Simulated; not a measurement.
## Simulated STM of CH3 on Al(111), hcp site

Aim: Tersoff-Hamann images and vacuum spectra of CH3 on Al(111), hcp site.

Calculated with an electronic-structure code; plane-wave DFT, PBE-D3(BJ), built-in PAW, in the first sound run; inputs show where later runs differ.

This is a report of a sequence of runs, with most program output left out.

### Step 1. The structure

The cell holds 31 atoms: 27 Al, 1 C and 3 H. Cell: a = 8.591 Å, b = 8.591 Å, c = 23.127 Å, α = 90.0°, β = 90.0°, γ = 60.0°. Vacuum lies along c.

### Step 2. Relaxing the slab

The structure is relaxed first, because levels and dipoles at a surface follow the positions of the outer atoms.

Input file input.yaml:

```yaml
crystal:
  lattice:
    - [8.5913473914, 0.0, 0.0]
    - [4.2956736957, 7.4403250937, 0.0]
    - [0.0, 0.0, 23.1265371804]
  atoms:
    - { symbol: Al, position: [0.11111111, 0.11111111, 0.367543136] }
    - { symbol: Al, position: [0.11111111, 0.44444444, 0.367543136] }
    - { symbol: Al, position: [0.11111111, 0.77777778, 0.367543136] }
    - { symbol: Al, position: [0.44444444, 0.11111111, 0.367543136] }
    - { symbol: Al, position: [0.44444444, 0.44444444, 0.367543136] }
    - { symbol: Al, position: [0.44444444, 0.77777778, 0.367543136] }
    - { symbol: Al, position: [0.77777778, 0.11111111, 0.367543136] }
    - { symbol: Al, position: [0.77777778, 0.44444444, 0.367543136] }
[... 19 atom lines left out ...]
    - { symbol: C, position: [0.2222222222, 0.2222222222, 0.632456864] }
    - { symbol: H, position: [0.3671429655, 0.1518731355, 0.632456864] }
    - { symbol: H, position: [0.1518731345, 0.1476506192, 0.632456864] }
    - { symbol: H, position: [0.1476505667, 0.3671429119, 0.632456864] }
kpoints:
  mp_grid: { grid: [4, 4, 1] }
hamiltonian:
  xc: pbe
  dispersion: d3bj
scf:
  occupations: { method: fermi_dirac, width: 0.1 }
  convergence: { dr2_threshold: 1.0e-08 }
efield:
  axis: 3
  dipole_correction: true
  ramp_position: 0.97
  ramp_width: 0.06
relax:
  f_tol: 0.015
  max_steps: 90
  constraints: [{ sites: [0, 1, 2, 3, 4, 5, 6, 7, 8] }]
output:
  write_potential: true
  write_density: true
  volumetric_format: npy
```

On the command line:

```
dft run input.yaml --threads 4 --pin off --max-ram 6144MiB --backend cpu --events-out ev --progress --plain --runs-dir out
```

Elapsed: 2.2 min, on 4 threads of Arm Neoverse V2, shared host; peak memory 2.3 GiB; 7.1 min of CPU time.

The steps of the relaxation:

| step | energy less that of the first step (eV) | largest force component (eV/Å) |
| --- | --- | --- |
| 1 | 0.0000 | 1.5435 |
| 2 | -1.3363 | 0.7757 |
| 3 | -1.8113 | 1.5019 |
| 4 | -2.0446 | 0.6169 |
| 5 | -2.1518 | 0.0845 |
| 6 | -2.1706 | 0.0367 |
| 7 | -2.1812 | 0.0446 |
| 8 | -2.1897 | 0.4006 |
| 9 | -2.2255 | 0.2742 |
| 10 | -2.2551 | 0.0716 |
| 11 | -2.2672 | 0.1403 |
| 12 | -2.2690 | 0.0959 |
| 13 | -2.2708 | 0.0019 |

Forces are held to the 3 operations that the run works with; a distortion that breaks them can't arise in this run.

The atoms that moved most (Å):

| atom | dx | dy | dz | length |
| --- | --- | --- | --- | --- |
| H29 | -0.059 | 1.030 | 0.792 | 1.300 |
| H30 | 0.921 | -0.464 | 0.792 | 1.300 |
| H31 | -0.862 | -0.566 | 0.792 | 1.300 |
| C28 | 0.000 | 0.000 | 0.362 | 0.362 |
| Al25 | -0.013 | 0.007 | -0.144 | 0.144 |
| Al21 | 0.000 | -0.015 | -0.144 | 0.144 |
| Al19 | 0.013 | 0.007 | -0.144 | 0.144 |
| Al26 | 0.000 | 0.000 | -0.111 | 0.111 |

The relaxed structure:

```cif
data_structure
_symmetry_space_group_name_H-M 'P 1'
_symmetry_Int_Tables_number 1
_cell_length_a 8.5913
_cell_length_b 8.5913
_cell_length_c 23.1265
_cell_angle_alpha 90.000
_cell_angle_beta 90.000
_cell_angle_gamma 60.000
_cell_volume 1478.30
loop_
_atom_site_label
_atom_site_type_symbol
_atom_site_fract_x
_atom_site_fract_y
_atom_site_fract_z
_atom_site_occupancy
Al1 Al 0.11111 0.11111 0.36754 1
Al2 Al 0.11111 0.44444 0.36754 1
Al3 Al 0.11111 0.77778 0.36754 1
Al4 Al 0.44444 0.11111 0.36754 1
Al5 Al 0.44444 0.44444 0.36754 1
Al6 Al 0.44444 0.77778 0.36754 1
Al7 Al 0.77778 0.11111 0.36754 1
Al8 Al 0.77778 0.44444 0.36754 1
Al9 Al 0.77778 0.77778 0.36754 1
Al10 Al 0.22222 0.22222 0.46883 1
Al11 Al 0.22315 0.55550 0.46579 1
Al12 Al 0.22314 0.88803 0.46579 1
Al13 Al 0.55549 0.22314 0.46579 1
Al14 Al 0.55556 0.55556 0.46630 1
Al15 Al 0.55550 0.88802 0.46579 1
Al16 Al 0.88802 0.22315 0.46579 1
Al17 Al 0.88803 0.55549 0.46579 1
Al18 Al 0.88889 0.88889 0.46642 1
Al19 Al 0.00097 0.00100 0.56355 1
Al20 Al 0.00261 0.33205 0.56638 1
Al21 Al 0.00100 0.66470 0.56355 1
Al22 Al 0.33201 0.00261 0.56638 1
Al23 Al 0.33205 0.33201 0.56638 1
Al24 Al 0.33327 0.66670 0.56496 1
Al25 Al 0.66470 0.00097 0.56355 1
Al26 Al 0.66670 0.33327 0.56496 1
Al27 Al 0.66670 0.66670 0.56496 1
C28 C 0.22222 0.22222 0.64810 1
H29 H 0.29110 0.29025 0.66671 1
H30 H 0.29025 0.08532 0.66671 1
H31 H 0.08532 0.29110 0.66671 1
```

This step gave:

```yaml
energy_at_zero_smearing: -14810.7800 eV
work_function_upper_face: 3.643 eV
work_function_lower_face: 3.945 eV
dipole_along_the_normal: 0.1066 e·Å
step_between_the_vacuum_levels: -0.3016 eV
```

The relaxation took 13 steps and lowered the energy by 2.3 eV; the largest force on the free atoms ends at 0.0019 eV/Å.

The work function of the upper face is 3.64 eV.

### Step 3. Band densities for the images

This step: plane-wave DFT, PBE-D3(BJ), built-in PAW; Tersoff-Hamann images.

In the Tersoff-Hamann model the current follows the density of the states between the Fermi level and the bias, at the tip's place. That density is a faint tail, so the mesh is dense, empty bands are added and converged tightly, and narrow windows give the spectrum.

Input file input.yaml:

```yaml
crystal:
  lattice:
    - [8.5913473914, 0.0, 0.0]
    - [4.2956736957, 7.4403250937, 0.0]
    - [0.0, 0.0, 23.1265371804]
  atoms:
    - { symbol: Al, position: [0.1111111122, 0.1111111122, 0.367543136] }
    - { symbol: Al, position: [0.1111111122, 0.4444444422, 0.367543136] }
    - { symbol: Al, position: [0.1111111089, 0.7777777789, 0.367543136] }
    - { symbol: Al, position: [0.4444444422, 0.1111111122, 0.367543136] }
    - { symbol: Al, position: [0.4444444422, 0.4444444422, 0.367543136] }
    - { symbol: Al, position: [0.4444444422, 0.7777777822, 0.367543136] }
    - { symbol: Al, position: [0.7777777789, 0.1111111089, 0.367543136] }
    - { symbol: Al, position: [0.7777777822, 0.4444444422, 0.367543136] }
[... 19 atom lines left out ...]
    - { symbol: C, position: [0.2222222222, 0.2222222222, 0.6480961229] }
    - { symbol: H, position: [0.2910956748, 0.290249858, 0.6667097937] }
    - { symbol: H, position: [0.290249858, 0.0853211338, 0.6667097937] }
    - { symbol: H, position: [0.0853211338, 0.2910956748, 0.6667097937] }
kpoints:
  mp_grid: { grid: [12, 12, 1] }
hamiltonian:
  xc: pbe
  dispersion: d3bj
scf:
  occupations: { method: fermi_dirac, width: 0.05 }
  convergence: { dr2_threshold: 1.0e-09 }
  n_extra_bands: 55
efield:
  axis: 3
  dipole_correction: true
  ramp_position: 0.97
  ramp_width: 0.06
output:
  band_densities:
    - { e_range: [-0.3, 0] }
    - { e_range: [-1.0, 0] }
    - { e_range: [-2.0, 0] }
    - { e_range: [0, 0.3] }
    - { e_range: [0, 1.0] }
    - { e_range: [0, 2.0] }
    - { e_range: [-2.0, -1.8] }
    - { e_range: [-1.8, -1.6] }
    - { e_range: [-1.6, -1.4] }
    - { e_range: [-1.4, -1.2] }
    - { e_range: [-1.2, -1.0] }
    - { e_range: [-1.0, -0.8] }
    - { e_range: [-0.8, -0.6] }
    - { e_range: [-0.6, -0.4] }
    - { e_range: [-0.4, -0.2] }
    - { e_range: [-0.2, 0.0] }
    - { e_range: [0.0, 0.2] }
    - { e_range: [0.2, 0.4] }
    - { e_range: [0.4, 0.6] }
    - { e_range: [0.6, 0.8] }
    - { e_range: [0.8, 1.0] }
    - { e_range: [1.0, 1.2] }
    - { e_range: [1.2, 1.4] }
    - { e_range: [1.4, 1.6] }
    - { e_range: [1.6, 1.8] }
    - { e_range: [1.8, 2.0] }
  band_residual_tolerance: 0.0001
  dos: { projected: true, e_range: [-5, 4] }
  write_potential: true
  write_density: true
  volumetric_format: npy
basis:
  ecutwfc: "600 eV"
```

It took 4.4 min on 4 threads; peak memory 5.2 GiB.

Numbers from this step:

```
energy at zero smearing        : -14810.7933 eV
work function, upper face      : 3.658 eV
work function, lower face      : 3.959 eV
dipole along the normal        : 0.1065 e·Å
decay constant at -0.3 V       : 1.104 Å⁻¹
decay constant at -1 V         : 1.128 Å⁻¹
decay constant at -2 V         : 1.163 Å⁻¹
decay constant at +0.3 V       : 1.082 Å⁻¹
decay constant at +1 V         : 0.9130 Å⁻¹
decay constant at +2 V         : 0.8380 Å⁻¹
step between the vacuum levels : -0.3014 eV
```

Tip height over the top atom over a1 and a2. Constant current at the density 6.276e-06 e/Å^3, sample bias -1 V.

Ten even steps from '0' (1.94 Å) to '9' (3.73 Å):
```
123456677776654321000000
012334566666543221000000
001123445555443211000000
000112233444332211000000
000011122333322111000000
000001111222221111000000
111111111111111111111111
222111111111111111111122
333222111111111111112233
444433221111101111122334
555554432211100111223445
666666543321111111233456
777777665432111111234566
788888776543211111234567
888998887654321111234567
889999988765321111123567
889999998876432111123467
789999999876542111112456
788999999887643211112346
678999999987653211011235
567899999987654311001124
456788999887654321000123
345678888887654321000012
234567788877654321000001
```
Columns: a1 from 0 to 0.958; rows upwards: a2 from 0 to 0.958.

Tip height over the top atom over a1 and a2. Constant current at the density 6.907e-08 e/Å^3, sample bias -1 V.

Ten even steps from '0' (3.86 Å) to '9' (5.59 Å):
```
345667778877766543100001
134456677777665443100000
112345566666655432110000
011234455555554432110000
111122344444444322111100
111112223333333222111111
332222222222222222222233
444332222222222222223344
555444322211111122234445
666655443221111122344556
777766554322111122345566
777777665432211122345667
888888776543221122345677
888888877654322122345677
889999888765432222345678
899999998876543222345678
899999999877654222245677
889999999887654322234567
889999999988765422224567
788999999988765432123456
778899999988776432112346
677889999988776542111245
567788899888776543111134
456778888888776543110113
```
Columns: a1 from 0 to 0.958; rows upwards: a2 from 0 to 0.958.

Tip height over the top atom over a1 and a2. Constant current at the density 1.024e-05 e/Å^3, sample bias -2 V.

Values in Å, 12 rows by 16 columns, each cell a mean:
```
2.31 2.45 2.69 2.88 3.07 3.15 3.17 3.11 2.94 2.76 2.51 2.35 2.22 2.15 2.14 2.19
2.18 2.24 2.35 2.47 2.64 2.75 2.81 2.80 2.71 2.58 2.41 2.30 2.21 2.16 2.14 2.14
2.20 2.20 2.22 2.26 2.33 2.40 2.46 2.48 2.45 2.40 2.32 2.26 2.21 2.20 2.20 2.21
2.38 2.36 2.31 2.28 2.26 2.27 2.28 2.29 2.29 2.28 2.27 2.26 2.26 2.29 2.34 2.37
2.69 2.68 2.61 2.53 2.41 2.33 2.27 2.24 2.22 2.22 2.25 2.28 2.35 2.43 2.56 2.64
3.05 3.07 3.04 2.95 2.78 2.61 2.42 2.31 2.23 2.21 2.24 2.29 2.43 2.58 2.80 2.94
3.30 3.37 3.38 3.33 3.20 3.03 2.75 2.53 2.33 2.26 2.25 2.29 2.45 2.66 2.95 3.14
3.41 3.52 3.58 3.57 3.49 3.36 3.12 2.86 2.54 2.36 2.27 2.28 2.41 2.62 2.96 3.20
3.39 3.54 3.65 3.68 3.65 3.56 3.37 3.15 2.80 2.52 2.31 2.26 2.32 2.49 2.83 3.11
3.23 3.43 3.60 3.67 3.69 3.64 3.49 3.31 3.00 2.71 2.40 2.27 2.25 2.34 2.60 2.89
2.94 3.19 3.42 3.54 3.61 3.60 3.50 3.36 3.10 2.83 2.50 2.31 2.21 2.23 2.38 2.60
2.58 2.82 3.10 3.28 3.41 3.44 3.40 3.29 3.08 2.85 2.55 2.36 2.21 2.17 2.22 2.34
```
Columns: a1 from 0 to 0.958; rows upwards: a2 from 0 to 0.958.

Tip height over the top atom over a1 and a2. Constant current at the density 9.814e-08 e/Å^3, sample bias -2 V.

Ten even steps from '_' (4.08 Å) to '@' (5.57 Å):
```
::--==++****############****++==--::..________..
..::--==++++****######****++++==--::..__________
__..::--====++++********++++====--::..__________
____..::::--====++++++++++====--::::..__________
____......::------========------::......________
............::::::----------::::::..............
::::::::..........::::::::::::..........::::::::
--------::::::......................::::::------
==========----::........____........::----======
++++++++++====--::::....______....::::--====++++
**********++++==----::..________..::----==++++**
##########****++++==--::..______..::--==++++****
##%%%%%%%%####****++==--::........::--==++****##
%%%%%%%%%%%%%%####**++==--::......::--==++**####
%%%%@@@@@@@@%%%%####**++==--::....::--==++**####
%%@@@@@@@@@@@@@@%%####**++--::......::--++**####
%%@@@@@@@@@@@@@@@@%%##**++==--::....::--==++**##
%%%%@@@@@@@@@@@@@@%%%%##**++==--::..::--==++**##
##%%@@@@@@@@@@@@@@@@%%##**++==--::....::--==++**
##%%%%@@@@@@@@@@@@@@%%%%##**++==::......::==++**
**##%%%%@@@@@@@@@@@@%%%%##**++==--::....::--==++
++**##%%%%@@@@@@@@@@%%%%##**++==--::......::--==
==++**##%%%%%%@@@@%%%%%%##**++==--::..____..::--
--==++**####%%%%%%%%%%####**++==--::..______..::
```
Columns: a1 from 0 to 0.958; rows upwards: a2 from 0 to 0.958.

Density over a1 and a2. Constant height 5 Å over the top atom, sample bias +1 V.

Ten even steps from '_' (4.50 × 1e-7 e/Å³) to '@' (6.98 × 1e-7 e/Å³):
```
____....::----========----::....________________
______....::--------------::....________________
______......::::--------::::......______________
________......::::::::::::::......______________
__________......::::::::::::......______________
__________........::::::::::........____________
__________..........::::::::..........__________
______................::::::................____
......................::::::::..................
::::::................::::::::::................
::::::::::::::::::::::::::::::::::::::::::::::::
--------------::::::::::::::::::::::::::::::----
============------::::::::::::::::::::::::------
++++******++++==----::::::::......::::::::----==
++**########**++==----::::::........::::::----==
++**##%%%%%%##**++==----::::..........::::----==
++**##%%@@@@%%##**++==--::::............::::--==
++**##%%@@@@@@%%##**++----::..............::----
==++##%%@@@@@@@@%%##++==--::................::--
--==**##%%@@@@@@%%##**==--::......______......::
::--==**##%%%%%%%%##**==--::......________......
::::--==**##########**==--::::..______________..
..::::--==++********++==--::::..________________
__..::::--==++++++++++==--::::..________________
```
Columns: a1 from 0 to 0.958; rows upwards: a2 from 0 to 0.958.

Table of local density of states 4 A over the top atom by energy, zero at the Fermi level; values in e/(Å³ eV):

| energy (eV) | mean over the cell | over C (atom 28) | over H (atom 29) | over Al (atom 19) |
| --- | --- | --- | --- | --- |
| -1.90 | 1.8e-7 | 8.0e-7 | 5.9e-7 | 8.4e-8 |
| -1.70 | 3.0e-7 | 1.4e-6 | 1.0e-6 | 1.3e-7 |
| -1.50 | 3.3e-7 | 1.5e-6 | 1.1e-6 | 1.5e-7 |
| -1.30 | 1.1e-7 | 4.3e-7 | 3.3e-7 | 7.1e-8 |
| -1.10 | 7.7e-7 | 3.8e-6 | 2.9e-6 | 3.0e-7 |
| -0.90 | 3.4e-7 | 1.5e-6 | 1.1e-6 | 1.5e-7 |
| -0.70 | 5.2e-7 | 2.5e-6 | 1.9e-6 | 1.8e-7 |
| -0.50 | 4.1e-7 | 1.8e-6 | 1.4e-6 | 1.7e-7 |
| -0.30 | 9.8e-7 | 5.1e-6 | 3.8e-6 | 3.3e-7 |
| -0.10 | 1.0e-6 | 5.4e-6 | 4.0e-6 | 3.4e-7 |
| 0.10 | 6.5e-7 | 3.1e-6 | 2.3e-6 | 2.4e-7 |
| 0.30 | 1.0e-6 | 5.1e-6 | 3.7e-6 | 3.8e-7 |
| 0.50 | 1.7e-6 | 3.0e-6 | 2.4e-6 | 1.5e-6 |
| 0.70 | 5.4e-6 | 5.3e-6 | 5.2e-6 | 5.3e-6 |
| 0.90 | 7.0e-6 | 9.0e-6 | 8.6e-6 | 6.3e-6 |
| 1.10 | 7.4e-6 | 9.8e-6 | 9.3e-6 | 6.4e-6 |
| 1.30 | 1.7e-5 | 3.0e-5 | 2.6e-5 | 1.4e-5 |
| 1.50 | 1.2e-5 | 2.0e-5 | 1.8e-5 | 1.1e-5 |
| 1.70 | 1.3e-5 | 2.1e-5 | 1.9e-5 | 1.2e-5 |
| 1.90 | 1.6e-5 | 4.1e-5 | 3.6e-5 | 1.1e-5 |

States from 0 to 2 eV. Planar mean of the window's density against height over the top atom:

| height over the top atom (Å) | planar mean of the window's density (e/Å³) |
| --- | --- |
| 1.50 | 0.00103 |
| 1.75 | 6.9e-4 |
| 2.00 | 4.6e-4 |
| 2.25 | 3.0e-4 |
| 2.50 | 2.0e-4 |
| 2.75 | 1.3e-4 |
| 3.00 | 8.8e-5 |
| 3.25 | 5.8e-5 |
| 3.50 | 3.8e-5 |
| 3.75 | 2.5e-5 |
| 4.00 | 1.6e-5 |
| 4.25 | 1.1e-5 |
| 4.50 | 7.1e-6 |
| 4.75 | 4.7e-6 |
| 5.00 | 3.1e-6 |
| 5.25 | 2.1e-6 |
| 5.50 | 1.4e-6 |
| 5.75 | 9.5e-7 |
| 6.00 | 6.6e-7 |
| 6.25 | 4.7e-7 |
| 6.50 | 3.4e-7 |

Projected DOS per atom over height of the atomic layer and energy from the Fermi level. Layers: Al9 Al9 Al9 H3C from below.

Ten even steps from '0' (0.039 states/eV) to '9' (0.595 states/eV), each cell a mean:
```
8871
8781
8780
7670
6560
9990
8780
8780
6660
7660
6560
7570
7670
6550
7560
6460
7660
5551
5540
5450
5550
4440
```
Columns: height of the atomic layer (Å) from 8.5 to 15.3; rows upwards: energy from the Fermi level (eV) from -4.97 to 3.92.

Band density in the ca plane at fractional y = 0.085, with atoms of Al and H within 0.2 Å of it.

Ten steps, logarithmic in the rise over the least value, from '0' (0.00 × 1e-2 Å⁻³) to '9' (1.29 × 1e-2 Å⁻³), each cell a mean:
```
34578999888888889988899764311000000000000000
34678999888888889988998764210000000000000000
34679999888888888889998754210000000000000000
35689987788888877889988653210000000000000000
35689976788888877789987653210000000000000000
35689987788888877889988653210000000000000000
34689998888888888889998754210000000000000000
34678999888888888988998764210000000000000000
34578999888888889988899764311000000000000000
34678999888878888888999864321000000000000000
34689998898877888889999764321100000000000000
35689977898888877789998754321110000000000000
35689976788888877789998643332210000000000000
34689988888888887899997643343321000000000000
34678999888888888899987644565321000000000000
24568899887888888998877666876431100000000000
24568899887888888998877767876431100000000000
24578999888888888899987655665421000000000000
34679988888888887899987643444321000000000000
35689976788888877789998643332211000000000000
35689976798888877789998754322110000000000000
34689988898877888889999764321100000000000000
34678999888877888888999864321000000000000000
```
Columns run along c (16.0 Å, from fractional 0.26 to 0.95 of the cell), rows up along a (8.6 Å). Atoms in or near the plane, at fractional coordinates: Al at (0.37, 0.11), Al at (0.37, 0.44), Al at (0.37, 0.78), H at (0.67, 0.29).

[end of part 1 of 2]

[Logs are printed without paths, hosts, clocks, repeated set-up lines and the standing remarks that a program may print on its own settings, such as how far it seeks lower states.]

[Hosts, paths, dates, database ids (printed as entryN), source tags and the programs' standing remarks are cut or masked in the printed files.]
